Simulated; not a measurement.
# (ZnS)3(ZnSe)1 [0001] superlattice, started as wurtzite: phonons and vibrational spectra, part 3 of 3

Task: relax (ZnS)3(ZnSe)1 [0001] superlattice, started as wurtzite, then find its harmonic phonons.

DFT LDA, scalar-relativistic, plane waves, PAW.

So far. Step 4 (Relaxing to small forces for the phonons): The largest force component left is 0.12 meV/Å and the pressure is 0.000 GPa, within the tolerances set. The cell now holds 19.31 Å³/atom. The relaxed cell has a = 3.785, c = 12.450 Å (conventional setting).

The structure was built from a prototype and need not be the compound's stable phase.

## 5. Zone-centre response (continued)

Activity x (w_L - w)^4 (n + 1)/w, 532 nm, 300 K; the tensors are static ones, while 532 nm light lies above the computed direct gap, where resonance would change the heights; modes without the macroscopic field alone. Lines of the Raman spectrum (strongest = 100):

```
position (cm⁻¹)  label  relative intensity
             49      E                 2.4
             56      E                 6.0
             68      E                 1.3
            134     A1                 5.9
            144     A1                 100
            196     A1                  57
            234      E                 0.1
            237     A1                 4.1
            284      E                  20
            286      E                 2.2
            289      E                  39
            302     A1                  21
            342     A1                 8.3
            346     A1                  11
```

Static second-order susceptibility (pm/V), twice the coefficient d of second-harmonic generation. Second order susceptibility, by row:

```
field along     xx     yy     zz     yz     xz     xy
          x      0      0      0      0  -9.37  -2.62
          y  -2.62   2.62      0  -9.37      0      0
          z  -9.37  -9.37  32.31      0      0      0
```

Before it was imposed, the acoustic sum rule was missed by 1.8e-4 eV/Å² and the charge sum rule by 0.029 e. Small misses are needed for a sound result but don't prove that mesh and cutoff are converged. The lowest optical mode is real, 49.1 cm⁻¹.

The log warns of the k mesh: “the force constants stand on the 9×9×2 k-mesh, whose period is 9.86 times the interband length at k = (0.0000, 0.0000, 0.0000), direct gap 1.627 eV, under 14: take them and everything formed from them as unconverged”.

## 6. Another isotope, element S, natural mass 32.06 amu

An isotope changes the mass and not the force constants, so no new electronic calculation is needed; the shifts show which modes move this element.

The same force constants with the mass of S changed from 32.060 to 33.968 u (phonopy, no LO-TO term). Both lists are sorted by frequency; levels can cross, so a row need not hold one and the same mode. Modes under 3 cm⁻¹ are left out. Isotope shifts, by row:

| q | rank | natural mass (cm⁻¹) | changed mass (cm⁻¹) |
| --- | --- | --- | --- |
| 0 0 0 | 4 | 49.09 | 48.92 |
| 0 0 0 | 5 | 49.09 | 48.92 |
| 0 0 0 | 6 | 56.14 | 55.67 |
| 0 0 0 | 7 | 56.14 | 55.67 |
| 0 0 0 | 8 | 67.68 | 67.18 |
| 0 0 0 | 9 | 67.68 | 67.18 |
| 0 0 0 | 10 | 133.7 | 133.3 |
| 0 0 0 | 11 | 144.1 | 143.2 |
| 0 0 0 | 12 | 195.8 | 195.6 |
| 0 0 0 | 13 | 233.8 | 233.8 |
| 0 0 0 | 14 | 233.8 | 233.8 |
| 0 0 0 | 15 | 237.2 | 236.9 |
| 0 0 0 | 16 | 284.3 | 278.7 |
| 0 0 0 | 17 | 284.3 | 278.7 |
| 0 0 0 | 18 | 286.5 | 280.7 |
| 0 0 0 | 19 | 286.5 | 280.7 |
| 0 0 0 | 20 | 289.3 | 283.4 |
| 0 0 0 | 21 | 289.3 | 283.4 |
| 0 0 0 | 22 | 301.8 | 295.8 |
| 0 0 0 | 23 | 342.3 | 334.1 |
| 0 0 0 | 24 | 345.8 | 337.5 |

A mode of this element alone would shift by -2.85 %. The highest zone-centre frequency without the field goes from 345.8 to 337.5 cm⁻¹ (-2.4 %). The product of the frequency ratios over all optical modes at Γ is 0.786; the product rule, (m/m′)^(3k/2) (M′/M)^(3/2) with k = 3 such atoms and M the mass of the cell, gives 0.786.

## 7. Another isotope, element Se, natural mass 78.971 amu

The same for Se, from 78.97 to 81.92 u.

The same force constants with the mass of Se changed from 78.971 to 81.917 u (phonopy, no LO-TO term). Both lists are sorted by frequency; levels can cross, so a row need not hold one and the same mode. Modes under 3 cm⁻¹ are left out. Isotope shifts, by row:

```
    q  rank  natural mass (cm⁻¹)  changed mass (cm⁻¹)
0 0 0     4                49.09                48.81
0 0 0     5                49.09                48.81
0 0 0     6                56.14                56.13
0 0 0     7                56.14                56.13
0 0 0     8                67.68                67.65
0 0 0     9                67.68                67.65
0 0 0    10                133.7                133.1
0 0 0    11                144.1                144.1
0 0 0    12                195.8                195.8
0 0 0    13                233.8                231.8
0 0 0    14                233.8                231.8
0 0 0    15                237.2                  235
0 0 0    16                284.3                284.3
0 0 0    17                284.3                284.3
0 0 0    18                286.5                286.5
0 0 0    19                286.5                286.5
0 0 0    20                289.3                289.3
0 0 0    21                289.3                289.3
0 0 0    22                301.8                301.5
0 0 0    23                342.3                342.3
0 0 0    24                345.8                345.8
```

A mode of this element alone would shift by -1.81 %. The highest zone-centre frequency without the field goes from 345.8 to 345.8 cm⁻¹ (+0.0 %). The product of the frequency ratios over all optical modes at Γ is 0.956; the product rule, (m/m′)^(3k/2) (M′/M)^(3/2) with k = 1 such atoms and M the mass of the cell, gives 0.956.

## 8. Isotope substitution, element Zn, natural mass 65.38 amu

The same for Zn, from 65.38 to 67.92 u.

A mode of this element alone would shift by -1.89 %. The highest zone-centre frequency without the field goes from 345.8 to 344.9 cm⁻¹ (-0.3 %). The product of the frequency ratios over all optical modes at Γ is 0.823; the product rule, (m/m′)^(3k/2) (M′/M)^(3/2) with k = 4 such atoms and M the mass of the cell, gives 0.823.

## 9. What came out

```yaml
space_group_after_relaxation_within_0p01_a: P3m1
volume_per_atom: 19.3 Å³
gap_on_the_k_mesh: 1.63 eV
highest_optical_mode_at_the_zone_centre_no_lo_to_term: 346 cm⁻¹
top_of_the_zone_centre_spectrum_with_the_field: 347 cm⁻¹
lowest_optical_zone_centre_mode: 49.1 cm⁻¹
mean_high_frequency_dielectric_constant: 6.42
mean_static_dielectric_constant: 8.98
largest_born_charge_third_of_the_trace: -1.94 e
imaginary_modes_at_gamma_the_only_wavevector_solved: none
```

**Reading.** The structure is stable against zone-centre distortions, since no mode there is imaginary; runs at other wavevectors are not part of this account. Without the field, the optical modes at Γ span 49 to 346 cm⁻¹. The dispersion is not part of this account. The highest mode in this list at Γ, 345.8 cm⁻¹, is mostly motion of S (86 % of the kinetic energy). With the macroscopic field of the longitudinal modes the top of the zone-centre spectrum lies at 347 cm⁻¹, against 346 cm⁻¹ without it. Lattice motion raises the mean dielectric constant from 6.417 to 8.984. The strongest infrared line is at 284 cm⁻¹. Averaged over orientations, the strongest Raman line at 532 nm and 300 K is at 144 cm⁻¹, among the modes without the field; their longitudinal partners can be Raman active too. The tensors are the static, non-resonant ones, while 532 nm light (2.33 eV) lies above the computed gap. With the field response the log warns that the k mesh is coarse for the force constants too, so the frequencies may not be converged. The starting cell was built on a prototype and not taken from a measurement, so the phase need not exist. These are harmonic frequencies at zero temperature: anharmonic shifts, linewidths and thermal expansion are left out.

The run (DFPT phonons and Raman tensors, LDA, Zn4SeS3, 8 atoms, k-mesh 9×9×2, cutoff 420 eV) took 24 min on 4 threads of AMD EPYC 9R14 (Zen 4), shared host.

[Logs are printed without paths, hosts, clocks, repeated set-up lines and the standing remarks that a program may print on its own settings, such as how far it seeks lower states.]

[Hosts, paths, dates, database ids (printed as entryN), source tags and the programs' standing remarks are cut or masked in the printed files.]
